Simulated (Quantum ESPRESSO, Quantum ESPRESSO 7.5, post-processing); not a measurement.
## 1T-ZrS2, 2 layers, AA stacking, stepped through the field along the normal

What law, if any, do the results for 1T-ZrS2, 2 layers, AA stacking follow against the field along the normal?

Main program and level: Quantum ESPRESSO 7.5; plane-wave DFT, PBE, GBRV ultrasoft pseudopotentials (geometry by pw.x at PBE-D3(BJ), GBRV ultrasoft).

Report form: the programs' logs are mostly left out.

### Step 1. The structure

The cell holds 6 atoms: 4 S and 2 Zr. Cell: a = 3.680 Å, b = 3.680 Å, c = 26.502 Å, α = 90.0°, β = 90.0°, γ = 120.0°. It derives from ZrS2. Vacuum lies along c.

Set-up: Cell and atoms are relaxed without a field with a D3(BJ) correction and then held. Sawtooth field with dipole correction, 17 Å of vacuum in the starting cell, Fermi-Dirac smearing of 0.002 Ry; bands along a path at each field.

Members -0.05, 0.1, -0.1, 0.2, -0.2, 0.3 and -0.3 took the same steps and show in the table alone.

### Step 2. Variable-cell relaxation of the reference

What the set-up leaves free in this member is relaxed.

Input file ref.relax.in:

```
&control
  prefix = 'ref.relax'
  outdir = './out'
  pseudo_dir = './pseudo'
  nstep = 80
  forc_conv_thr = 0.0004
  calculation = 'vc-relax'
  etot_conv_thr = 1e-06
/
&system
  ibrav = 0
  nat = 6
  ntyp = 2
  ecutwfc = 50
  ecutrho = 250
  vdw_corr = 'grimme-d3'
  dftd3_version = 4
  occupations = 'smearing'
  smearing = 'fd'
  degauss = 0.004
/
&electrons
  conv_thr = 1e-09
  mixing_beta = 0.4
  electron_maxstep = 120
  mixing_mode = 'plain'
/
&ions
/
&cell
  cell_dofree = '2Dxy'
  press_conv_thr = 0.3
/
ATOMIC_SPECIES
  S   32.0600  s_pbe_v1.4.uspp.F.UPF
  Zr  91.2240  zr_pbe_v1.uspp.F.UPF
CELL_PARAMETERS angstrom
  3.68000000000000 0.00000000000000 0.00000000000000
  -1.84000000000000 3.18697348592673 0.00000000000000
  0.00000000000000 0.00000000000000 26.50160826033059
ATOMIC_POSITIONS crystal
  S   0.666666666700 0.333333333300 0.320735251857
  Zr  0.000000000000 0.000000000000 0.380180778695
  S   0.333333333300 0.666666666700 0.439626305533
  S   0.666666666700 0.333333333300 0.560373694467
  Zr  0.000000000000 0.000000000000 0.619819221305
  S   0.333333333300 0.666666666700 0.679264748143
K_POINTS automatic
  12 12 1 0 0 0
```

Run with:

```bash
OMP_NUM_THREADS=1 mpirun -n 4 pw.x -nk 4 -in ref.relax.in > ref.relax.out
```

Wall time 19 min (4 MPI ranks of Arm Neoverse V1, shared host); peak memory 1.2 GiB.

Relaxation path (22 of 23):

| step | energy less that of the first step (eV) | largest force (eV/Å) | volume (Å³) |
| --- | --- | --- | --- |
| 1 | 0.0000 | 1.3650 | 310.81 |
| 2 | -0.1733 | 1.0339 | 307.85 |
| 3 | -0.3005 | 0.6507 | 304.78 |
| 4 | -0.3649 | 0.0404 | 300.68 |
| 5 | -0.3662 | 0.0805 | 301.27 |
| 6 | -0.3681 | 0.1063 | 302.32 |
| 7 | -0.3701 | 0.1033 | 303.48 |
| 8 | -0.3721 | 0.0657 | 305.04 |
| 9 | -0.3727 | 0.0435 | 305.44 |
| 10 | -0.3733 | 0.0737 | 305.53 |
| 11 | -0.3740 | 0.0992 | 305.51 |
| 13 | -0.3775 | 0.1565 | 305.39 |
| 14 | -0.3809 | 0.1887 | 305.30 |
| 15 | -0.3860 | 0.2227 | 305.13 |
| 16 | -0.3937 | 0.2586 | 304.94 |
| 17 | -0.4027 | 0.2753 | 304.73 |
| 18 | -0.4080 | 0.2218 | 304.44 |
| 19 | -0.4124 | 0.1643 | 304.39 |
| 20 | -0.4170 | 0.0040 | 304.42 |
| 21 | -0.4170 | 0.0012 | 304.61 |
| 22 | -0.4170 | 0.0005 | 304.67 |
| 23 | -0.4170 | 0.0005 | 304.67 |

| cell as run | before | after | change |
| --- | --- | --- | --- |
| a (Å) | 3.680 | 3.643 | -1.0 % |
| b (Å) | 3.680 | 3.643 | -1.0 % |

The atoms that moved most (Å, along periodic axes as changes of fractional coordinates times the final cell, across vacuum about the mean position):

| atom | dx | dy | dz | length |
| --- | --- | --- | --- | --- |
| S6 | 0.000 | 0.000 | -0.408 | 0.408 |
| S1 | 0.000 | 0.000 | 0.408 | 0.408 |
| Zr2 | 0.000 | 0.000 | 0.293 | 0.293 |
| Zr5 | 0.000 | 0.000 | -0.293 | 0.293 |
| S4 | 0.000 | 0.000 | -0.174 | 0.174 |
| S3 | 0.000 | 0.000 | 0.174 | 0.174 |

Final coordinates:

```cif
data_structure
_symmetry_space_group_name_H-M 'P 1'
_symmetry_Int_Tables_number 1
_cell_length_a 3.6434
_cell_length_b 3.6434
_cell_length_c 26.5016
_cell_angle_alpha 90.000
_cell_angle_beta 90.000
_cell_angle_gamma 120.000
_cell_volume 304.67
loop_
_atom_site_label
_atom_site_type_symbol
_atom_site_fract_x
_atom_site_fract_y
_atom_site_fract_z
_atom_site_occupancy
S1 S 0.66667 0.33333 0.33613 1
Zr2 Zr 0.00000 0.00000 0.39122 1
S3 S 0.33333 0.66667 0.44621 1
S4 S 0.66667 0.33333 0.55379 1
Zr5 Zr 0.00000 0.00000 0.60878 1
S6 S 0.33333 0.66667 0.66387 1
```

 The last row is no step: it is a fresh SCF in the final cell with a new plane-wave basis, +0 meV from the row before.

This step gave:

| Item | Value |
| --- | --- |
| free energy | -4020.6369 eV |
| Fermi energy | 0.1026 eV |

### Step 3. Self-consistent run, 0 V/Å

The self-consistent run of this member.

Level of this step: plane-wave DFT, PBE, GBRV ultrasoft pseudopotentials (Quantum ESPRESSO 7.5).

Input file m0.scf.in:

```
&control
  prefix = 'm0.scf'
  outdir = './out'
  pseudo_dir = './pseudo'
  calculation = 'scf'
  tprnfor = .true.
  tefield = .true.
  dipfield = .true.
/
&system
  ibrav = 0
  nat = 6
  ntyp = 2
  ecutwfc = 40
  ecutrho = 200
  occupations = 'smearing'
  smearing = 'fd'
  degauss = 0.002
  edir = 3
  emaxpos = 0.97
  eopreg = 0.04
  eamp = 0.0
  nbnd = 30
/
&electrons
  conv_thr = 1e-09
  mixing_beta = 0.4
  electron_maxstep = 120
  mixing_mode = 'plain'
/
ATOMIC_SPECIES
  S   32.0600  s_pbe_v1.4.uspp.F.UPF
  Zr  91.2240  zr_pbe_v1.uspp.F.UPF
CELL_PARAMETERS angstrom
  3.64344087900000 0.00000000000000 0.00000000000000
  -1.82172044000000 3.15531235900000 0.00000000000000
  0.00000000000000 0.00000000000000 26.50160826000000
ATOMIC_POSITIONS crystal
  S   0.666666666700 0.333333333300 0.336129368100
  Zr  0.000000000000 0.000000000000 0.391224211600
  S   0.333333333300 0.666666666700 0.446208298700
  S   0.666666666700 0.333333333300 0.553791701300
  Zr  0.000000000000 0.000000000000 0.608775788400
  S   0.333333333300 0.666666666700 0.663870631900
K_POINTS automatic
  12 12 1 0 0 0
```

Run with:

```bash
OMP_NUM_THREADS=1 mpirun -n 4 pw.x -nk 4 -in m0.scf.in > m0.scf.out
```

The job ended after 2.9 min (4 MPI ranks; peak memory 0.97 GiB).

This step gave:

| Property | Result |
| --- | --- |
| free energy | -4018.8907 eV |
| Fermi energy | 0.116 eV |
| dipole along the normal | 2.08e-5 e·Å |
| valence top, on the run's zero | -0.3907 eV |
| conduction bottom, on the run's zero | 0.6342 eV |
| gap by band count | 1.025 eV |

### Step 4. Electrostatic potential, 0 V/Å

plot_num = 11 writes the bare and Hartree potential, from which vacuum levels or, in a crystal, the mean potential are read.

Input file m0.pot.in:

```
&inputpp
  prefix = 'm0.scf'
  outdir = './out'
  filplot = 'm0.pot.dat'
  plot_num = 11
/
```

Run with:

```bash
OMP_NUM_THREADS=1 mpirun -n 4 pp.x -in m0.pot.in > m0.pot.out
```

It took 1.1 s on 4 MPI ranks; peak memory 0.11 GiB; 4.2 s of CPU time.

Numbers from this step:

```
slope of the potential above                                          : 1.20e-5 eV/Å
upper vacuum line continued to the top atoms, over the valence top    : 6.387 eV
slope of the potential below                                          : -8.40e-6 eV/Å
lower vacuum line continued to the bottom atoms, over the valence top : 6.388 eV
vacuum level at the upper face over the valence top of the mesh       : 6.387 eV
vacuum level at the lower face over the valence top of the mesh       : 6.388 eV
```

Electrostatic potential energy of an electron, with the sawtooth; zero at the highest filled level of the SCF mesh. Potential energy, planar mean against z:

z (Å), potential energy, planar mean (eV) and a bar from the least value:
```
      0.0        6.4 ##############################
      0.5        6.4 ##############################
      1.0        6.4 ##############################
      1.5        6.4 ##############################
      2.0        6.4 ##############################
      2.5        6.4 ##############################
      3.0        6.4 ##############################
      3.5        6.4 ##############################
      4.0        6.4 ##############################
      4.5        6.4 ##############################
      5.0        6.4 ##############################
      5.5        6.4 ##############################
      6.0        6.4 ##############################
      6.5        6.4 ##############################
      7.0        6.3 ##############################
      7.5        5.9 #############################
      8.0        4.1 ###########################
      8.5       -3.3 ###################
      9.0       -9.0 ############
      9.5       -5.7 ################
     10.0      -14.1 ######
     10.5      -19.3 
     11.0       -7.8 #############
     11.5       -7.7 #############
     12.0       -7.5 ##############
     12.5        1.6 ########################
     13.0        5.2 #############################
     13.5        5.2 #############################
     14.0        1.6 ########################
     14.5       -7.5 ##############
     15.0       -7.8 #############
     15.5       -7.7 ##############
     16.0      -19.3 
     16.5      -14.2 ######
     17.0       -5.7 ################
     17.5       -9.0 ############
     18.0       -3.4 ###################
     18.5        4.1 ###########################
     19.0        5.9 #############################
     19.5        6.3 ##############################
     20.0        6.4 ##############################
     20.5        6.4 ##############################
     21.0        6.4 ##############################
     21.5        6.4 ##############################
     22.0        6.4 ##############################
     22.5        6.4 ##############################
     23.0        6.4 ##############################
     23.5        6.4 ##############################
     24.0        6.4 ##############################
     24.5        6.4 ##############################
     25.0        6.4 ##############################
     25.5        6.4 ##############################
     26.0        6.4 ##############################
```

### Step 5. Bands along a path, 0 V/Å

Bands along a path place the edges.

m0.bands.in, as its differences from the input of step 3:

```diff
@@ -1,7 +1,6 @@
 &control
-  prefix = 'm0.scf'
+  prefix = 'm0.bands'
   outdir = './out'
   pseudo_dir = './pseudo'
-  calculation = 'scf'
-  tprnfor = .true.
+  calculation = 'bands'
   tefield = .true.
@@ -25,6 +24,6 @@
 &electrons
-  conv_thr = 1e-09
+  conv_thr = 1e-07
   mixing_beta = 0.4
   electron_maxstep = 120
-  mixing_mode = 'plain'
+  mixing_mode = 'local-TF'
 /
@@ -44,3 +43,7 @@
   S   0.333333333300 0.666666666700 0.663870631900
-K_POINTS automatic
-  12 12 1 0 0 0
+K_POINTS crystal_b
+4
+  0.0000000000 0.0000000000 0.0000000000 10
+  0.5000000000 0.0000000000 0.0000000000 10
+  0.3333333333 0.3333333333 0.0000000000 10
+  0.0000000000 0.0000000000 0.0000000000 1
```

Run with:

```bash
cp -r out/m0.scf.save out/m0.bands.save
cp out/m0.scf.xml out/m0.bands.xml
OMP_NUM_THREADS=1 mpirun -n 4 pw.x -nk 4 -in m0.bands.in > m0.bands.out
```

Elapsed: 43 s, on 4 MPI ranks; peak memory 0.46 GiB.

Read from the output:

| Quantity | Value |
| --- | --- |
| valence top, on the run's zero | -0.3906 eV |
| conduction bottom, on the run's zero | 0.6343 eV |

Band numbers count within the set of bands kept for display. Electronic bands along the path, in eV, zero at the highest filled level of the SCF mesh; v1 is the highest filled band, c1 the lowest empty one:

| point | v4 | v3 | v2 | v1 | c1 | c2 | c3 | c4 |
| --- | --- | --- | --- | --- | --- | --- | --- | --- |
| Γ | -0.09 | -0.09 | 0.00 | 0.00 | 1.65 | 1.65 | 1.67 | 1.67 |
| halfway | -0.96 | -0.83 | -0.69 | -0.34 | 1.44 | 1.48 | 2.82 | 2.86 |
| M | -1.51 | -1.05 | -0.91 | -0.88 | 1.02 | 1.12 | 3.43 | 3.44 |
| halfway | -1.97 | -1.73 | -1.38 | -1.13 | 1.72 | 1.86 | 3.34 | 3.34 |
| K | -1.80 | -1.79 | -1.79 | -1.46 | 2.39 | 2.46 | 3.04 | 3.04 |
| halfway | -1.59 | -1.56 | -0.61 | -0.50 | 2.00 | 2.11 | 2.28 | 2.45 |
| Γ | -0.09 | -0.09 | 0.00 | 0.00 | 1.65 | 1.65 | 1.67 | 1.67 |

Along this path the valence top lies at Γ and the conduction bottom at M.

### Step 6. Self-consistent run, 0.05 V/Å

m1.scf.in, as its differences from the input of step 3:

```diff
@@ -1,3 +1,3 @@
 &control
-  prefix = 'm0.scf'
+  prefix = 'm1.scf'
   outdir = './out'
@@ -21,3 +21,3 @@
   eopreg = 0.04
-  eamp = 0.0
+  eamp = 0.00097235
   nbnd = 30
@@ -29,2 +29,3 @@
   mixing_mode = 'plain'
+  startingpot = 'file'
 /
```

Run with:

```bash
cp -r out/m0.scf.save out/m1.scf.save
OMP_NUM_THREADS=1 mpirun -n 4 pw.x -nk 4 -in m1.scf.in > m1.scf.out
```

It took 2.4 min on 4 MPI ranks; peak memory 0.9 GiB; 9.7 min of CPU time.

Numbers from this step:

```
free energy                          : -4018.8914 eV
Fermi energy                         : 0.1236 eV
dipole along the normal              : 0.03040 e·Å
valence top, on the run's zero       : -0.3763 eV
conduction bottom, on the run's zero : 0.6373 eV
gap by band count                    : 1.014 eV
```

### Step 7. Ground state, 0.4 V/Å

m9.scf.in, as its differences from the input of step 6:

```diff
@@ -1,3 +1,3 @@
 &control
-  prefix = 'm1.scf'
+  prefix = 'm9.scf'
   outdir = './out'
@@ -21,3 +21,3 @@
   eopreg = 0.04
-  eamp = 0.00097235
+  eamp = 0.00777876
   nbnd = 30
```

Run with:

```bash
cp -r out/m0.scf.save out/m9.scf.save
OMP_NUM_THREADS=1 mpirun -n 4 pw.x -nk 4 -in m9.scf.in > m9.scf.out
```

Wall time 4.7 min (4 MPI ranks); peak memory 0.95 GiB; 19 min of CPU time.

This step gave:

- free energy: -4018.9393 eV
- Fermi energy: 0.1788 eV
- dipole along the normal: 0.2433 e·Å
- valence top, on the run's zero: -0.1769 eV
- conduction bottom, on the run's zero: 0.5526 eV
- gap by band count: 0.7295 eV

### Step 8. SCF with pw.x, -0.4 V/Å

m10.scf.in, as its differences from the input of step 7:

```diff
@@ -1,3 +1,3 @@
 &control
-  prefix = 'm9.scf'
+  prefix = 'm10.scf'
   outdir = './out'
@@ -21,3 +21,3 @@
   eopreg = 0.04
-  eamp = 0.00777876
+  eamp = -0.00777876
   nbnd = 30
```

Run with:

```bash
cp -r out/m0.scf.save out/m10.scf.save
OMP_NUM_THREADS=1 mpirun -n 4 pw.x -nk 4 -in m10.scf.in > m10.scf.out
```

It took 4.8 min on 4 MPI ranks; peak memory 0.97 GiB.

Read from the output:

```
Fermi energy                         : 0.0434 eV
dipole along the normal              : -0.2433 e·Å
valence top, on the run's zero       : -0.3123 eV
conduction bottom, on the run's zero : 0.4171 eV
```

### Step 9. The series side by side

The series in one table, energies over the lowest:

| the field along the normal | dipole (e Å) | gap along the path (eV) | upper vacuum line at the top atoms, over the zero (eV) | lower vacuum line at the bottom atoms, over the zero (eV) | energy (eV) |
| --- | --- | --- | --- | --- | --- |
| -0.4 V/Å | -0.2433 | 0.7295 | 6.422 | 6.068 | 0.0000 |
| -0.3 V/Å | -0.1824 | 0.8198 | 6.42 | 6.154 | 0.0213 |
| -0.2 V/Å | -0.1216 | 0.9075 | 6.417 | 6.24 | 0.0365 |
| -0.1 V/Å | -0.06081 | 0.9855 | 6.412 | 6.323 | 0.0456 |
| -0.05 V/Å | -0.0304 | 1.014 | 6.404 | 6.36 | 0.0479 |
| 0 V/Å | 2.082e-05 | 1.025 | 6.387 | 6.388 | 0.0486 |
| 0.05 V/Å | 0.0304 | 1.014 | 6.36 | 6.404 | 0.0479 |
| 0.1 V/Å | 0.06079 | 0.9854 | 6.323 | 6.411 | 0.0456 |
| 0.2 V/Å | 0.1216 | 0.9072 | 6.241 | 6.417 | 0.0365 |
| 0.3 V/Å | 0.1824 | 0.8199 | 6.154 | 6.42 | 0.0213 |
| 0.4 V/Å | 0.2433 | 0.7294 | 6.068 | 6.423 | 0.0000 |

### Step 10. Worked from the printed numbers

4πα/A = 180.95 × 0.6080 e Å²/V / 11.496 Å² = 9.57 Å.

In linear response the energy changes by −(p₀ + p)E/2: at 0.2 V/Å, −(0.0000 + 0.1216) × 0.2/2 = -0.0122 eV; the runs give -0.0122 eV.

### Step 11. Summary of results

| Item | Value |
| --- | --- |
| 4πα/A from the weak fields | 9.57 Å |
| gap along the path, at -0.4 V/Å and at 0.4 V/Å | 0.73, 0.73 eV |
| upper vacuum line at the top atoms, over the zero, at -0.4 V/Å and at 0.4 V/Å | 6.42, 6.07 eV |
| lower vacuum line at the bottom atoms, over the zero, at -0.4 V/Å and at 0.4 V/Å | 6.07, 6.42 eV |

The series holds 11 members; 4πα/A from the weak fields: 9.57 Å (PBE, GBRV ultrasoft). The strongest fields leave the weak-field line by 0.0 % of the induced dipole. From -0.4 V/Å to 0.4 V/Å the gap along the path goes from 0.73 to 0.73 eV by way of 1.02 at 0 V/Å. From -0.4 V/Å to 0.4 V/Å the upper vacuum line at the top atoms, over the zero falls from 6.42 to 6.07 eV. From -0.4 V/Å to 0.4 V/Å the lower vacuum line at the bottom atoms, over the zero rises from 6.07 to 6.42 eV. Ions are held; semilocal gaps are too small; in strong fields empty levels can belong to the vacuum; one stacking.

[Logs are printed without paths, hosts, clocks, repeated set-up lines and the standing remarks that a program may print on its own settings, such as how far it seeks lower states.]

[Hosts, paths, dates, database ids (printed as entryN), source tags and the programs' standing remarks are cut or masked in the printed files.]

[Maps of the electrostatic potential energy from the unnamed code leave out the sawtooth potential of an applied field or a dipole correction, so their vacuum need not be flat; planar profiles and work functions include it.]
